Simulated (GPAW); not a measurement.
# linear Fe chain, spacing 2.202 A: a ladder in the smearing, part 2 of 2

Two starts of linear Fe chain, spacing 2.202 A are run at each rung of the smearing. Which rung is enough?

GPAW 26.7.0; LDA; plane waves with GPAW's PAW setups, scalar-relativistic.

So far, largest spin moment in the augmentation sphere (μB): step 2 (rung 1 (width 0.4 eV), start ferro +) 2.60; step 5 (rung 2 (width 0.2 eV), start antiferro q=(0,0,1/2) +-) 2.34; step 6 (rung 3 (width 0.1 eV), start ferro +) 2.90; step 7 (rung 3 (width 0.1 eV), start antiferro q=(0,0,1/2) +-) 2.31; step 8 (rung 4 (width 0.05 eV), start ferro +) 2.89.

## Step 9: Rung 4 (width 0.05 eV), start antiferro q=(0,0,1/2) +-

File order2.py:

```python
import json
import numpy as np
from ase import Atoms
from ase.parallel import paropen, parprint
from gpaw import GPAW

atoms = Atoms(['Fe', 'Fe'],
    cell=[[12.0, 0.0, 0.0],
         [0.0, 12.0, 0.0],
         [0.0, 0.0, 4.404]],
    scaled_positions=[[0.5, 0.5, 0.0],
         [0.5, 0.5, 0.5]],
    pbc=True,
    magmoms=[2.8, -2.8])
atoms.calc = GPAW(mode={'name': 'pw', 'ecut': 550},
    xc='LDA',
    kpts={'size': (1, 1, 6), 'gamma': True},
    occupations={'name': 'fermi-dirac', 'width': 0.05},
    convergence={'density': 1e-05, 'energy': 1e-05},
    maxiter=200,
    txt='order2.txt')
e = atoms.get_potential_energy(force_consistent=True)
res = {'free_energy': e, 'energy_sigma0': atoms.get_potential_energy(), 'fermi_energy': atoms.calc.get_fermi_level()}
res['moments'] = atoms.get_magnetic_moments().tolist()
res['total'] = atoms.get_magnetic_moment()
parprint('site moments (muB):', np.round(res['moments'], 3))
parprint(f"total moment: {res['total']:.3f} muB")
parprint(f'free energy: {e:.6f} eV')
atoms.calc.write('order2.gpw')
with paropen('results.json', 'w') as f:
    json.dump(res, f)
```

On the command line:

```sh
$ OMP_NUM_THREADS=1 python3 order2.py > order2.log
```

Numbers of over 12 decimals in the logs are rounded to 6 here.

Output:

```text
site moments (muB): [ 2.295 -2.295]
total moment: -0.000 muB
free energy: -11.567197 eV

--- order2.txt ---
Input parameters:
  mode=PW(ecut=550),
  convergence={'density': 1e-05, 'energy': 1e-05},
  kpts=MonkhorstPack(size=(1, 1, 6), gamma=True),
  maxiter=200,
  occupations=Occupations(name='fermi-dirac', width=0.05),
  xc=XC(name='LDA')

Diagonalizing LCAO Hamiltonian
Converting LCAO to pw mode
[...]
|          3 |        -6.265 |     1.000 |        -6.265 |     1.000 |
|          4 |        -6.265 |     1.000 |        -6.265 |     1.000 |
[...]
|         10 |        -3.211 |     0.000 |        -3.211 |     0.000 |
|         11 |        -2.343 |     0.000 |        -2.343 |     0.000 |
|         12 |        -2.343 |     0.000 |        -2.343 |     0.000 |
|         13 |         0.027 |     0.000 |         0.027 |     0.000 |

No gap
No difference between direct/indirect transitions


[key lines of the parts left out:]
Free energy:     -11.567197
Converged in 31 steps
dipole moment: (-0.000120, -0.000120, -10.722220)  # |e|*Ang
Fermi level: -3.864
```

The job ended after 73 s (1 MPI rank of AMD EPYC 7R43, shared host; peak memory 0.46 GiB).

Read from the output:

```
magnetization  : 0 μB
final state    : antiferromagnetic
largest moment : 2.295 μB
```

This start lies +314.5 meV a seeded atom from the first, a change of +48.4 meV since rung 3; its largest moment is 2.29 μB.

## Step 10: Rung 5 (width 0.02 eV), start ferro +

File order1.py:

```python
import json
import numpy as np
from ase import Atoms
from ase.parallel import paropen, parprint
from gpaw import GPAW

atoms = Atoms(['Fe'],
    cell=[[12.0, 0.0, 0.0],
         [0.0, 12.0, 0.0],
         [0.0, 0.0, 2.202]],
    scaled_positions=[[0.5, 0.5, 0.0]],
    pbc=True,
    magmoms=[2.8])
atoms.calc = GPAW(mode={'name': 'pw', 'ecut': 550},
    xc='LDA',
    kpts={'size': (1, 1, 12), 'gamma': True},
    occupations={'name': 'fermi-dirac', 'width': 0.02},
    convergence={'density': 1e-05, 'energy': 1e-05},
    maxiter=200,
    txt='order1.txt')
e = atoms.get_potential_energy(force_consistent=True)
res = {'free_energy': e, 'energy_sigma0': atoms.get_potential_energy(), 'fermi_energy': atoms.calc.get_fermi_level()}
res['moments'] = atoms.get_magnetic_moments().tolist()
res['total'] = atoms.get_magnetic_moment()
parprint('site moments (muB):', np.round(res['moments'], 3))
parprint(f"total moment: {res['total']:.3f} muB")
parprint(f'free energy: {e:.6f} eV')
atoms.calc.write('order1.gpw')
with paropen('results.json', 'w') as f:
    json.dump(res, f)
```

On the command line:

```sh
$ OMP_NUM_THREADS=1 python3 order1.py > order1.log
```

Output:

```text
site moments (muB): [2.896]
total moment: 3.167 muB
free energy: -6.086977 eV

--- order1.txt ---
Input parameters:
  mode=PW(ecut=550),
  convergence={'density': 1e-05, 'energy': 1e-05},
  kpts=MonkhorstPack(size=(1, 1, 12), gamma=True),
  maxiter=200,
  occupations=Occupations(name='fermi-dirac', width=0.02),
  xc=XC(name='LDA')

Diagonalizing LCAO Hamiltonian
Converting LCAO to pw mode
[...]
|          3 |        -6.320 |     1.000 |        -3.941 |     0.893 |
|          4 |        -4.362 |     1.000 |        -2.137 |     0.000 |
|          5 |        -4.362 |     1.000 |        -2.137 |     0.000 |
|          6 |        -2.537 |     0.000 |        -1.693 |     0.000 |
|          7 |        -2.537 |     0.000 |        -1.693 |     0.000 |
|          8 |         0.196 |     0.000 |         0.254 |     0.000 |

No gap
No difference between direct/indirect transitions


[key lines of the parts left out:]
Free energy:      -6.086977
Converged in 29 steps
dipole moment: (-0.000060, -0.000060, -5.344598)  # |e|*Ang
Fermi level: -3.898
```

Run time: 38 s. Hardware: 1 MPI rank; peak memory 0.29 GiB.

Numbers from this step:

- magnetization: 3.167 μB
- final state: ferromagnetic
- largest moment: 2.896 μB

The largest moment is that of rung 4, at 1.3 times its CPU time.

## Step 11: Rung 5 (width 0.02 eV), start antiferro q=(0,0,1/2) +-

order2.py is the script of step 9 with these lines changed:

```diff
@@ -17,3 +17,3 @@
     kpts={'size': (1, 1, 6), 'gamma': True},
-    occupations={'name': 'fermi-dirac', 'width': 0.05},
+    occupations={'name': 'fermi-dirac', 'width': 0.02},
     convergence={'density': 1e-05, 'energy': 1e-05},
```

On the command line:

```sh
$ OMP_NUM_THREADS=1 python3 order2.py > order2.log
```

Output:

```text
site moments (muB): [ 2.294 -2.294]
total moment: 0.000 muB
free energy: -11.489859 eV

--- order2.txt ---
Input parameters:
  mode=PW(ecut=550),
  convergence={'density': 1e-05, 'energy': 1e-05},
  kpts=MonkhorstPack(size=(1, 1, 6), gamma=True),
  maxiter=200,
  occupations=Occupations(name='fermi-dirac', width=0.02),
  xc=XC(name='LDA')

Diagonalizing LCAO Hamiltonian
Converting LCAO to pw mode
[...]
|          3 |        -6.321 |     1.000 |        -6.321 |     1.000 |
|          4 |        -6.321 |     1.000 |        -6.321 |     1.000 |
[...]
|         10 |        -3.227 |     0.000 |        -3.227 |     0.000 |
|         11 |        -2.351 |     0.000 |        -2.351 |     0.000 |
|         12 |        -2.351 |     0.000 |        -2.351 |     0.000 |
|         13 |         0.026 |     0.000 |         0.026 |     0.000 |

No gap
No difference between direct/indirect transitions


[key lines of the parts left out:]
Free energy:     -11.489859
Converged in 25 steps
dipole moment: (-0.000120, -0.000120, -10.725926)  # |e|*Ang
Fermi level: -3.878
```

The job ended after 75 s (1 MPI rank; peak memory 0.46 GiB).

Numbers from this step:

```
magnetization  : 0 μB
final state    : antiferromagnetic
largest moment : 2.294 μB
```

This start lies +342.0 meV a seeded atom from the first, a change of +27.6 meV since rung 4; its largest moment is 2.29 μB.

## Step 12: A faulty input

A slip in the input shows what the program catches and what it lets pass.

File run.py:

```python
import json
import numpy as np
from ase import Atoms
from ase.parallel import paropen, parprint
from gpaw import GPAW

atoms = Atoms(['Fe'],
    cell=[[12.0, 0.0, 0.0],
         [0.0, 12.0, 0.0],
         [0.0, 0.0, 2.202]],
    scaled_positions=[[0.5, 0.5, 0.0]],
    pbc=True,
    magmoms=[2.8])
atoms.calc = GPAW(mode={'name': 'pw', 'ecut': 550},
    xc='LDA',
    kpts={'size': (1, 1, 12), 'gamma': True},
    occupations={'name': 'fermi-dirac', 'width': 0.05},
    convergence={'density': 1e-05, 'energy': 1e-05},
    maxiter=50,
    mixer={'method': 'sum', 'backend': 'pulay', 'beta': 0.002, 'nmaxold': 1, 'weight': 100},
    txt='run.txt')
e = atoms.get_potential_energy(force_consistent=True)
res = {'free_energy': e, 'energy_sigma0': atoms.get_potential_energy(), 'fermi_energy': atoms.calc.get_fermi_level()}
res['moments'] = atoms.get_magnetic_moments().tolist()
res['total'] = atoms.get_magnetic_moment()
parprint('site moments (muB):', np.round(res['moments'], 3))
parprint(f"total moment: {res['total']:.3f} muB")
parprint(f'free energy: {e:.6f} eV')
atoms.calc.write('run.gpw')
with paropen('results.json', 'w') as f:
    json.dump(res, f)
```

On the command line:

```sh
$ OMP_NUM_THREADS=1 python3 run.py > run.log
```

Output:

```text
gpaw.KohnShamConvergenceError

--- run.txt ---
Input parameters:
  mode=PW(ecut=550),
  convergence={'density': 1e-05, 'energy': 1e-05},
  kpts=MonkhorstPack(size=(1, 1, 12), gamma=True),
  maxiter=50,
  mixer=Pulay(name='pulay', nmaxold=1, beta=0.002, weight=100, sigma=0.015, g_ss=None),
  occupations=Occupations(name='fermi-dirac', width=0.05),
  xc=XC(name='LDA')

Diagonalizing LCAO Hamiltonian
Converting LCAO to pw mode
        .----------------------------.
       /|                            |
      / |                            |
     /  .----------------------------.
    /  /                            /
   /  /                            /
  /  /                            /
 *  /              Fe            /
 | /                            /
 |/                            /
 *----------------------------*

Atoms  # Å, Bohr magnetons
|   | symbol |        x |        y |        z |    initial magnetic moments |
|---|--------|----------|----------|----------|-----------------------------|
| 0 |     Fe | 6.000000 | 6.000000 | 0.000000 | ( 0.0000,  0.0000,  2.8000) |

Number of symmetries: 16

BZ-sampling:
  Number of BZ points: 12
  Number of IBZ points: 7

  Monkhorst-Pack size: [1, 1, 12]
  Monkhorst-Pack shift: [0.0, 0.0, 0.041667]

Plane wave coefficients: 9332
Cutoff: 550.0 eV

Spin-components: 2 (collinear spins)
Bands:           9
Projectors:      6
Spin-degeneracy: 1
Datatype:        complex128

Parallelization:
  kpt:    1
  domain: 1
  band:   1

Density:
  Valence electrons: 8.0
  Components: 2
  Grid points: [70 70 12]
  Charge: 0.0  # |e|

Potential:
  Grid points: [70 70 12]

[... setups left out ...]
Reference energy: -34557.939371  # eV

convergence criteria:
- Maximum integral of absolute [dens]ity change: 1e-05 electrons / valence electron
- Maximum [total energy] change in last 3 cyles: 1e-05 eV / valence electron
- Maximum integral of absolute [eigenst]ate change: 4e-08 eV^2 / valence electron
maximum number of iterations: 50

SCF iterations
|iter     |      energy | eigst |  dens |  magmom |
|---------|-------------|-------|-------|---------|
|iter:   1|       0s |   -6.915058 | +0.35 |       |  +2.8044|
|iter:   2|       1s |   -6.910919 | -1.12 | -0.61 |  +2.8048|
|iter:   3|       2s |   -6.897740 | -2.38 | -0.61 |  +2.8053|
|iter:   4|       4s |   -6.884343 | -2.90 | -0.61 |  +2.8058|
|iter:   5|       5s |   -6.871104 | -3.26 | -0.62 |  +2.8063|
|iter:   6|       6s |   -6.858117 | -3.65 | -0.62 |  +2.8068|
[...]
[... 30 iterations left out ...]
[...]
|iter:  47|      65s |   -6.490662 | -4.59 | -0.69 |  +2.8342|
|iter:  48|      67s |   -6.484785 | -4.60 | -0.69 |  +2.8348|
|iter:  49|      68s |   -6.479015 | -4.62 | -0.70 |  +2.8355|
|iter:  50|      69s |   -6.473350 | -4.62 | -0.70 |  +2.8362|
```

It took 75 s on 1 MPI rank; peak memory 0.22 GiB.

No converged result was reached; the numbers in the log don't describe the system.

The fault put into the input: mixing far too weak.

Each cycle moves so little that the limit comes first; a larger step or a mixer with history is the cure.

## Step 13: Side by side

Ladder, by row:

| rung | smearing (eV) | state from the first start | state from the second start | second less first (meV a seeded atom) | moment, first (μB) | moment, second (μB) | CPU time (s) |
| --- | --- | --- | --- | --- | --- | --- | --- |
| 1 | 0.4 | ferromagnetic | antiferromagnetic | 20.91 | 2.601 | 2.317 | 98.8 |
| 2 | 0.2 | ferromagnetic | antiferromagnetic | 168.5 | 2.873 | 2.338 | 71.83 |
| 3 | 0.1 | ferromagnetic | antiferromagnetic | 266.1 | 2.896 | 2.311 | 81.4 |
| 4 | 0.05 | ferromagnetic | antiferromagnetic | 314.5 | 2.894 | 2.295 | 101.2 |
| 5 | 0.02 | ferromagnetic | antiferromagnetic | 342 | 2.896 | 2.294 | 112.6 |

## Step 14: Outcome

* range of the moment in the table, first start: 2.60 to 2.90 μB
* range of CPU time: 72 s to 1.9 min
* range of the energy difference: 20.9 to 342 meV a seeded atom

In words: Only the last rung can serve as the reference, and the rung before it is still 28 meV away, so convergence is not shown. The first start ends lower on every rung of the table; whether functional and cell give the true order is another question. The mesh stays the same, and a narrow smearing needs a finer one, so the last rung is no sure reference.

[Logs and program files are shortened in this print: banners, set-up blocks, solver, clock and traceback lines can be left out without a mark of their own.]

[Logs are printed without paths, hosts, clocks, repeated set-up lines and the standing remarks that a program may print on its own settings, such as how far it seeks lower states.]

[Hosts, paths, dates, database ids (printed as entryN), source tags and the programs' standing remarks are cut or masked in the printed files.]

[Where a cell is said to come from a database of computed structures, the database is the Materials Project.]
